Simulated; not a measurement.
```json
{"subject": "RbSnH3 (invented, perovskite type): relaxation and first checks", "lattice_ang": [[4.2848, 0.0, 0.0], [0.0, 4.2848, 0.0], [0.0, 0.0, 4.2848]], "atoms": [["Rb", 0.0, 0.0, 0.0], ["Sn", 0.5, 0.5, 0.5], ["H", 0.5, 0.5, 0.0], ["H", 0.5, 0.0, 0.5], ["H", 0.0, 0.5, 0.5]], "method": "DFT LDA, scalar-relativistic, plane waves, PAW", "program": "unnamed code", "settings_of_one_run": "cutoff 420 eV, 8×8×8 k-mesh, Gaussian occupations, smearing width 0.1 eV", "cost": "5 runs, 80 s in all on 4 threads of Intel Xeon Platinum 8488C (Sapphire Rapids), shared host (the runs of this entry)", "notes": "The structure was built from a prototype and need not be the compound’s stable phase. Spin–orbit coupling is left out, which can shift and split bands of the heavier elements. The structure was built on a prototype and is not known to exist; its stability against other structures was not tested.", "results": {"volume_per_atom": "15.7 Å³", "gap_on_the_k_mesh_of_the_ground_state": "0 eV"}}
```

[Launcher and loader lines and one remark on files are left out of these logs.]

[Logs are printed without paths, hosts, clocks, repeated set-up lines and the standing remarks that a program may print on its own settings, such as how far it seeks lower states.]

[Hosts, paths, dates, database ids (printed as entryN), source tags and the programs' standing remarks are cut or masked in the printed files.]
